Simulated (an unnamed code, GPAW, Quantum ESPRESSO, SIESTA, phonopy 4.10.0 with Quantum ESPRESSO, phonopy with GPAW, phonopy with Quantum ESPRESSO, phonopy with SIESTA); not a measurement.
**BiP (F-43m): frozen phonons in the unit cell**

Wanted: relaxed cell and Γ modes of BiP (F-43m), from more than one program.

Calculated with Quantum ESPRESSO 7.5; DFT LDA, scalar-relativistic, plane waves, JTH PAW pseudopotentials (first level).

The structure was built from a prototype and need not be the compound's stable phase.

## 1. Set-up

The structure is cubic, space group F-43m (No. 216). Conventional cell: a = 6.469 Å, b = 6.469 Å, c = 6.469 Å, α = 90.00°, β = 90.00°, γ = 90.00°. Bi has 4 P at 2.80 Å nearest. Nearest to P lie 4 Bi at 2.80 Å. Farther neighbours are not listed.

## 2. A first look

A cheap run with smearing and empty bands tells whether the crystal has a gap, which sets the smearing width and the k meshes later on.

This step: DFT LDA, scalar-relativistic, plane waves, PAW; PAW set soft_1 (unnamed code).

File input.yaml:

```yaml
crystal:
  lattice:
    - [0.0, 3.23455, 3.23455]
    - [3.23455, 0.0, 3.23455]
    - [3.23455, 3.23455, 0.0]
  atoms:
    - { symbol: Bi, position: [0.0, 0.0, 0.0] }
    - { symbol: P, position: [0.25, 0.25, 0.25] }
kpoints:
  mp_grid: { grid: [6, 6, 6] }
hamiltonian:
  xc: lda
  pseudopotentials: { kind: paw, paw: { folder: soft_1 }, xc_functional: pbe }
scf:
  occupations: { method: gaussian, width: 0.1 }
output:
  forces: true
  stress: true
  eigenvalues: true
```

Run with:

```sh
$ dft run input.yaml --threads 4 --pin off --max-ram 9216MiB --backend cpu --events-out ev --progress --plain --runs-dir out
```

Numbers of over 12 decimals in the logs are rounded to 6 here.

Log:

```text
Engine: dft, x86_64-unknown-linux-gnu
Pseudopotentials: kind: paw
Pseudopotential: Bi, paw, valence charge 15, recommended cutoff 420 eV (normal), soft_1/Bi.paw
Pseudopotential: P, paw, valence charge 5, recommended cutoff 420 eV (normal), soft_1/P.paw
Functional definition: SPW92
  exchange = slater_x
  correlation = pw_c
Crystal: 2 atoms, lattice volume = 67.682 Å³
Basis set: ecut = 420 eV, 1363 PW (Γ)
Bands: 14, of which v1, the nominal top of the filled ones, is band 10 counted from 1 (9 counted from 0)
Symmetry: 24 space group operations
Space group: F-43m (ITA 216), of the structure as read, at distance tolerance 4.1e-5 Å
k-points: 16 of 216 (time reversal used)
Non-local potential: Bi, projectors of the file, l = 0: 2, l = 1: 2, l = 2: 2, l = 3: 1
Non-local potential: P, projectors of the file, l = 0: 2, l = 1: 2, l = 2: 1
[...]
E_ewald      = -1409.565176
  E_core_change = 0.112531  (= ΣΔE_core)
  E_smearing   = -0.002687  (= −TS)
  E_closure    = 0.000000  (closes the sum)
  Σ components = -12812.914250   (vs F -12812.914250, Δ=0.00e0)
--- Forces (eV/Å), atoms counted from 1 ---
  atom   1  Bi    -0.00000000     0.00000000    -0.00000000
  atom   2  P      0.00000000    -0.00000000    -0.00000000
  max |Σ_I F_I| component: 6.66e-16 eV/Å
--- Stress (GPa, compression-positive) ---
       -2.029021       0.000000      -0.000000
        0.000000      -2.029021       0.000000
        0.000000       0.000000      -2.029021
  P = ⅓ Tr σ = -2.0290 GPa (-20.290 kbar)
--- Band table (eV; the first three rows and the last of 16) ---
  k-point 0: bands = [... 6 lower, -0.0694, 4.3897, 4.3897, 4.3897, 6.9761, 6.9761, 6.9761, 10.1773]
  k-point 1: bands = [... 6 lower, -0.7789, 4.1043, 4.1043, 4.2231, 7.3817, 7.3817, 7.3978, 11.2632]
  k-point 2: bands = [... 6 lower, -2.1122, 3.6904, 3.6904, 3.7694, 7.9185, 7.9185, 8.9274, 11.9391]
  k-point 15: bands = [... 6 lower, -3.7535, 2.2152, 2.2829, 6.2147, 6.7939, 9.3462, 9.9746, 12.0119]
[key lines of the parts left out:]
SCF converged after 7 iterations
Free energy (F): -12812.914250 eV
Fermi energy:    6.164470 eV
```

Wall time 0.96 s (4 threads of Intel Xeon at 2.70GHz, shared host); peak memory 0.34 GiB.

Worked out from the results:

* pressure: -2.029 GPa
* volume per atom: 33.84 Å³
* gap on the k-mesh: 0 eV

No gap opens on this mesh, so smearing is kept; the start stands at -2.0 GPa.

## 3. The level's own cell, Quantum ESPRESSO LDA

A level has its own equilibrium cell, which is sought here; levels that aren't relaxed below take the first one's cell. Plane waves with JTH PAW potentials: the basis doesn't move with the atoms and converges with the cutoff.

This step: DFT LDA, scalar-relativistic, plane waves, JTH PAW pseudopotentials (Quantum ESPRESSO 7.5).

File relax.py:

```python
import os
import numpy as np
from ase.io import read, write
from ase.calculators.espresso import Espresso, EspressoProfile
from ase.constraints import FixSymmetry
from ase.optimize import BFGS
from ase.filters import FrechetCellFilter

def calculator(label):
    return Espresso(profile=EspressoProfile(command='mpirun -n 4 pw.x -nk 4', pseudo_dir=os.path.abspath('pseudo')), directory=label,
                    pseudopotentials={'Bi': 'Bi.upf', 'P': 'P.upf'}, kpts=(12, 12, 12),
                    input_data=dict(ecutwfc=54.0, ecutrho=270.0, occupations='smearing', smearing='fd', degauss=0.00735, conv_thr=1e-10,
                                    mixing_beta=0.7, electron_maxstep=200, tprnfor=True, tstress=True))

atoms = read('POSCAR')
atoms.set_constraint(FixSymmetry(atoms, symprec=1e-3))
atoms.calc = calculator('relax')
opt = BFGS(FrechetCellFilter(atoms), trajectory='relax.traj')
if not opt.run(fmax=0.002, steps=80):
    raise RuntimeError('relaxation not converged')
print('cell', atoms.cell.cellpar().round(4), 'volume per atom', round(atoms.get_volume() / len(atoms), 4))
```

File POSCAR:

```
Bi P 
 1.0000000000000000
     0.0000000000000000    3.2345500000000000    3.2345500000000000
     3.2345500000000000    0.0000000000000000    3.2345500000000000
     3.2345500000000000    3.2345500000000000    0.0000000000000000
 Bi  P  
   1   1
Direct
  0.0000000000000000  0.0000000000000000 -0.0000000000000000
  0.2500000000000000  0.2500000000000000  0.2500000000000000
```

Run with:

```sh
$ python relax.py
```

Log:

```text
[clock times left out]
Step          Energy          fmax
BFGS:    0   -12745.583478        0.535948
BFGS:    1   -12745.593391        0.432856
BFGS:    2   -12745.608253        0.026373
BFGS:    3   -12745.608623        0.001086
cell [ 4.4883  4.4883  4.4883 60.     60.     60.    ] volume per atom 31.9679
```

The steps of the relaxation:

| step | energy less that of the first step (eV) | volume (Å³) |
| --- | --- | --- |
| 1 | 0.0000 | 67.68 |
| 2 | -0.0099 | 66.91 |
| 3 | -0.0248 | 63.76 |
| 4 | -0.0251 | 63.94 |

| conventional cell, symmetrised | before | after | change |
| --- | --- | --- | --- |
| a (Å) | 6.469 | 6.347 | -1.9 % |
| b (Å) | 6.469 | 6.347 | -1.9 % |
| c (Å) | 6.469 | 6.347 | -1.9 % |
| volume (Å³/atom) | 33.84 | 31.97 | -5.5 % |

Final coordinates:

```xyz
2
Lattice="0.0000 3.1737 3.1737 3.1737 0.0000 3.1737 3.1737 3.1737 0.0000" Properties=species:S:1:pos:R:3 pbc="T T T"
Bi    0.0000    0.0000    0.0000
P     1.5869    1.5869    1.5869
```

Worked out from the results:

```yaml
volume_per_atom: 31.97 Å³
```

The cutoff is raised for this step, since the stress converges more slowly than the forces and a low one would shrink the cell.

## 4. Forces on displaced atoms, Quantum ESPRESSO LDA (own cell)

At the zone centre all cells move alike, so single atoms of the unit cell are moved, by 0.03 Å along the few directions that symmetry leaves unlike.

File forces.py:

```python
import os
import numpy as np
from ase.io import read, write
from ase.calculators.espresso import Espresso, EspressoProfile
from glob import glob

def calculator(label):
    return Espresso(profile=EspressoProfile(command='mpirun -n 4 pw.x -nk 4', pseudo_dir=os.path.abspath('pseudo')), directory=label,
                    pseudopotentials={'Bi': 'Bi.upf', 'P': 'P.upf'}, kpts=(12, 12, 12),
                    input_data=dict(ecutwfc=40.0, ecutrho=200.0, occupations='smearing', smearing='fd', degauss=0.00735, conv_thr=1e-10,
                                    mixing_beta=0.7, electron_maxstep=200, tprnfor=True, tstress=False))

forces = []
for name in sorted(glob('POSCAR-*')):
    atoms = read(name, format='vasp')
    atoms.calc = calculator(name.replace('POSCAR', 'disp'))
    forces.append(atoms.get_forces())
    print(name, 'energy', round(atoms.get_potential_energy(), 6), 'eV  largest force', round(float(abs(forces[-1]).max()), 5), 'eV/A', flush=True)
np.save('forces.npy', np.array(forces))
```

File POSCAR:

```
Bi P 
 1.0000000000000000
     0.0000000000000000    3.1737410999999995    3.1737411000000004
     3.1737411000000000    0.0000000000000000    3.1737411000000000
     3.1737411000000000    3.1737410999999991    0.0000000000000000
 Bi  P  
   1   1
Direct
  0.0000000000000000  0.0000000000000000  0.0000000000000000
  0.2499999999999999  0.2500000000000001  0.2500000000000000
```

File displace.py:

```python
import phonopy
from phonopy.interface.calculator import read_crystal_structure, write_supercells_with_displacements

cell, info = read_crystal_structure('POSCAR', interface_mode='vasp')
ph = phonopy.Phonopy(cell, supercell_matrix=[1, 1, 1], primitive_matrix='P')
ph.generate_displacements(distance=0.03)
write_supercells_with_displacements('vasp', ph.supercell, ph.supercells_with_displacements)
ph.save('phonopy_disp.yaml')
print(len(ph.supercells_with_displacements), 'displaced supercells of', len(ph.supercell), 'atoms')
```

Run with:

```sh
$ python displace.py
$ python forces.py
```

Log:

```text
POSCAR-001 energy -12745.578975 eV  largest force 0.11142 eV/A
POSCAR-002 energy -12745.578975 eV  largest force 0.11138 eV/A
```

The largest force component is 0.11 eV/Å. The forces are taken at 40 Ry, well under the cutoff of the relaxation, so they carry a larger basis error.

## 5. Force constants by phonopy, Quantum ESPRESSO LDA (own cell)

Forces over shifts give the constants, symmetry fills in the rest, and the drift of the forces is removed so that the acoustic modes vanish at Γ.

File phonons.py:

```python
import numpy as np
import phonopy

ph = phonopy.load('phonopy_disp.yaml', produce_fc=False, is_nac=False)
f = np.load('forces.npy')
ph.forces = f - f.mean(axis=1, keepdims=True)
ph.produce_force_constants()
ph.symmetrize_force_constants()
ph.run_qpoints([[0, 0, 0]])
print('THz', np.round(ph.qpoints.frequencies[0], 3))
ph.set_irreps([0, 0, 0], degeneracy_tolerance=0.05)
ph.show_irreps()
```

Run with:

```sh
$ python phonons.py
```

Log:

```text
THz [-0.    -0.     0.     6.898  6.898  6.898]

-------------------------------
  Irreducible representations
-------------------------------
q-point: [0. 0. 0.]
Point group: -43m
Point group at q-point: -43m

Original rotation matrices:

     1         2         3         4         5         6
 --------  --------  --------  --------  --------  --------
  1  0  0   0  1  0   0  0  1  -1 -1 -1  -1 -1 -1   1  0  0
  0  1  0   0  0  1  -1 -1 -1   1  0  0   0  0  1  -1 -1 -1
  0  0  1  -1 -1 -1   1  0  0   0  1  0   0  1  0   0  0  1

     7         8         9        10        11        12
 --------  --------  --------  --------  --------  --------
  0  1  0   0  0  1  -1 -1 -1   1  0  0   0  1  0   0  0  1
  1  0  0   0  1  0   1  0  0   0  1  0   0  0  1  -1 -1 -1
 -1 -1 -1   1  0  0   0  0  1  -1 -1 -1   1  0  0   0  1  0

    13        14        15        16        17        18
 --------  --------  --------  --------  --------  --------
  1  0  0   0  1  0   0  0  1  -1 -1 -1   0  1  0   0  0  1
 -1 -1 -1   1  0  0   0  1  0   0  0  1  -1 -1 -1   1  0  0
  0  1  0   0  0  1  -1 -1 -1   1  0  0   0  0  1  -1 -1 -1

    19        20        21        22        23        24
 --------  --------  --------  --------  --------  --------
 -1 -1 -1   1  0  0   0  0  1  -1 -1 -1   1  0  0   0  1  0
  0  1  0   0  0  1   1  0  0   0  1  0   0  0  1  -1 -1 -1
  1  0  0   0  1  0   0  1  0   0  0  1  -1 -1 -1   1  0  0

Transformation matrix:

 0.000  0.500  0.500
-0.500 -0.500  0.000
 0.500  0.000  0.500

Rotation matrices after transformation matrix:

     E        S4        C2        S4        C2        sgd
 --------  --------  --------  --------  --------  --------
  1  0  0   0  1  0  -1  0  0   0 -1  0   1  0  0   0  1  0
  0  1  0  -1  0  0   0 -1  0   1  0  0   0 -1  0   1  0  0
  0  0  1   0  0 -1   0  0  1   0  0 -1   0  0 -1   0  0  1

    C2        sgd       C3        sgd       C3        S4
 --------  --------  --------  --------  --------  --------
 -1  0  0   0 -1  0   0  0  1   0  0 -1   0  0  1   0  0 -1
  0  1  0  -1  0  0   1  0  0   0  1  0  -1  0  0   0 -1  0
  0  0 -1   0  0  1   0  1  0  -1  0  0   0 -1  0   1  0  0

    C3        sgd       C3        S4        C3        S4
 --------  --------  --------  --------  --------  --------
  0  0 -1   0  0  1   0  0 -1   0  0  1   0  1  0  -1  0  0
  1  0  0   0  1  0  -1  0  0   0 -1  0   0  0  1   0  0 -1
  0 -1  0   1  0  0   0  1  0  -1  0  0   1  0  0   0  1  0

    C3        sgd       C3        sgd       C3        S4
 --------  --------  --------  --------  --------  --------
  0 -1  0   1  0  0   0 -1  0   1  0  0   0  1  0  -1  0  0
  0  0  1   0  0 -1   0  0 -1   0  0  1   0  0 -1   0  0  1
 -1  0  0   0 -1  0   1  0  0   0  1  0  -1  0  0   0 -1  0

Character table:

  1 (  -0.000): T2
    ( 3,   0.0) ( 1, 180.0) ( 1, 180.0) ( 1, 180.0) ( 1, 180.0) ( 1,   0.0)
    ( 1, 180.0) ( 1,   0.0) ( 0,   0.0) ( 1,   0.0) ( 0,   0.0) ( 1, 180.0)
    ( 0,   0.0) ( 1,   0.0) ( 0,   0.0) ( 1, 180.0) ( 0,   0.0) ( 1, 180.0)
    ( 0,   0.0) ( 1,   0.0) ( 0,   0.0) ( 1,   0.0) ( 0,   0.0) ( 1, 180.0)

  4 (   6.898): T2
    ( 3,   0.0) ( 1, 180.0) ( 1, 180.0) ( 1, 180.0) ( 1, 180.0) ( 1,   0.0)
    ( 1, 180.0) ( 1,   0.0) ( 0,   0.0) ( 1,   0.0) ( 0,   0.0) ( 1, 180.0)
    ( 0,   0.0) ( 1,   0.0) ( 0,   0.0) ( 1, 180.0) ( 0,   0.0) ( 1, 180.0)
    ( 0,   0.0) ( 1,   0.0) ( 0,   0.0) ( 1,   0.0) ( 0,   0.0) ( 1, 180.0)
```

Numbers from this step:

```
highest optical zone-centre mode (no LO-TO term) : 230.1 cm⁻¹
lowest optical zone-centre mode                  : 230.1 cm⁻¹
```

No LO-TO term; unit eigenvectors of the mass-weighted matrix. Modes at Γ, with each element's share of the kinetic energy:

| mode | frequency (cm⁻¹) | symmetry | Bi % | P % |
| --- | --- | --- | --- | --- |
| 1 | 0.0 | T2 | 87 | 13 |
| 2 | 0.0 | T2 | 87 | 13 |
| 3 | 0.0 | T2 | 87 | 13 |
| 4 | 230.1 | T2 | 13 | 87 |
| 5 | 230.1 | T2 | 13 | 87 |
| 6 | 230.1 | T2 | 13 | 87 |

Displacements in mode 6 (230.1 cm⁻¹), the largest set to 1:
```
Bi1  0.00 -0.15  0.00
P2   0.00  1.00  0.00
```

The lowest optical mode at Γ lies at 230 cm⁻¹.

## 6. Relaxing the cell, GPAW LDA

A level has its own equilibrium cell, which is sought here; levels that aren't relaxed below take the first one's cell. Plane waves don't move with the atoms and converge with the cutoff; the PAW setups add fixed atomic parts.

This step: DFT LDA, scalar-relativistic, plane waves, GPAW PAW setups (GPAW 26.7.0).

File relax.py:

```python
import os
import numpy as np
from ase.io import read, write
from gpaw import GPAW, PW, FermiDirac
from ase.constraints import FixSymmetry
from ase.optimize import BFGS
from ase.filters import FrechetCellFilter

def calculator(label):
    return GPAW(mode=PW(650), xc='LDA', kpts={'size': (12, 12, 12), 'gamma': True}, occupations=FermiDirac(0.1),
                convergence={'forces': 1e-4, 'density': 1e-7}, maxiter=200, txt=label + '.txt')

atoms = read('POSCAR')
atoms.set_constraint(FixSymmetry(atoms, symprec=1e-3))
atoms.calc = calculator('relax')
opt = BFGS(FrechetCellFilter(atoms), trajectory='relax.traj')
if not opt.run(fmax=0.002, steps=80):
    raise RuntimeError('relaxation not converged')
print('cell', atoms.cell.cellpar().round(4), 'volume per atom', round(atoms.get_volume() / len(atoms), 4))
```

POSCAR is that of step 4.

Run with:

```sh
$ mpirun -n 4 gpaw python relax.py
```

Log:

```text
[clock times left out]
Step          Energy          fmax
BFGS:    0      -10.562240        0.030027
BFGS:    1      -10.562283        0.023695
BFGS:    2      -10.562367        0.000083
cell [ 4.4929  4.4929  4.4929 60.     60.     60.    ] volume per atom 32.0656
cell [ 4.4929  4.4929  4.4929 60.     60.     60.    ] volume per atom 32.0656
cell [ 4.4929  4.4929  4.4929 60.     60.     60.    ] volume per atom 32.0656
cell [ 4.4929  4.4929  4.4929 60.     60.     60.    ] volume per atom 32.0656
```

Relaxation path:

| step | energy less that of the first step (eV) | volume (Å³) |
| --- | --- | --- |
| 1 | 0.0000 | 63.94 |
| 2 | 0.0000 | 63.98 |
| 3 | -0.0001 | 64.13 |

| conventional cell, symmetrised | before | after | change |
| --- | --- | --- | --- |
| a (Å) | 6.347 | 6.354 | +0.1 % |
| b (Å) | 6.347 | 6.354 | +0.1 % |
| c (Å) | 6.347 | 6.354 | +0.1 % |
| volume (Å³/atom) | 31.97 | 32.07 | +0.3 % |

The relaxed structure:

```
CELL_PARAMETERS angstrom
0.00000 3.17697 3.17697
3.17697 0.00000 3.17697
3.17697 3.17697 0.00000
ATOMIC_POSITIONS crystal
Bi 0.00000 0.00000 0.00000
P 0.25000 0.25000 0.25000
```

Worked out from the results:

| Item | Value |
| --- | --- |
| volume per atom | 32.07 Å³ |

Its volume is 0.3 % above that of the first level. The cutoff is raised for this step, since the stress converges more slowly than the forces and a low one would shrink the cell.

## 7. Displaced cells, GPAW LDA (own cell)

File forces.py:

```python
import os
import numpy as np
from ase.io import read, write
from gpaw import GPAW, PW, FermiDirac
from glob import glob
from ase.parallel import parprint, world

def calculator(label):
    return GPAW(mode=PW(600), xc='LDA', kpts={'size': (12, 12, 12), 'gamma': True}, occupations=FermiDirac(0.1),
                convergence={'forces': 1e-4, 'density': 1e-7}, maxiter=200, txt=label + '.txt')

forces = []
for name in sorted(glob('POSCAR-*')):
    atoms = read(name, format='vasp')
    atoms.calc = calculator(name.replace('POSCAR', 'disp'))
    forces.append(atoms.get_forces())
    parprint(name, 'energy', round(atoms.get_potential_energy(), 6), 'eV  largest force', round(float(abs(forces[-1]).max()), 5), 'eV/A', flush=True)
if world.rank == 0:
    np.save('forces.npy', np.array(forces))
```

File POSCAR:

```
Bi P 
 1.0000000000000000
     0.0000000000000000    3.1769709000000019    3.1769709000000010
     3.1769709000000002    0.0000000000000000    3.1769709000000010
     3.1769709000000006    3.1769709000000024    0.0000000000000000
 Bi  P  
   1   1
Direct
  0.0000000000000000  0.0000000000000000  0.0000000000000000
  0.2499999999999999  0.2500000000000001  0.2500000000000001
```

displace.py is that of step 4.

Run with:

```sh
$ python displace.py
$ mpirun -n 4 gpaw python forces.py
```

Log:

```text
POSCAR-001 energy -10.543879 eV  largest force 0.10935 eV/A
POSCAR-002 energy -10.543879 eV  largest force 0.10935 eV/A
```

Worked out from the results:

| Property | Result |
| --- | --- |
| net force left over, by displaced cell | 0, 0 eV/Å |

The largest force component is 0.11 eV/Å.

(Continued in part 2 of 3.)

[Host names and launcher messages were left out of these logs when they were recorded.]

[Logs are printed without paths, hosts, clocks, repeated set-up lines and the standing remarks that a program may print on its own settings, such as how far it seeks lower states.]

[Hosts, paths, dates, database ids (printed as entryN), source tags and the programs' standing remarks are cut or masked in the printed files.]
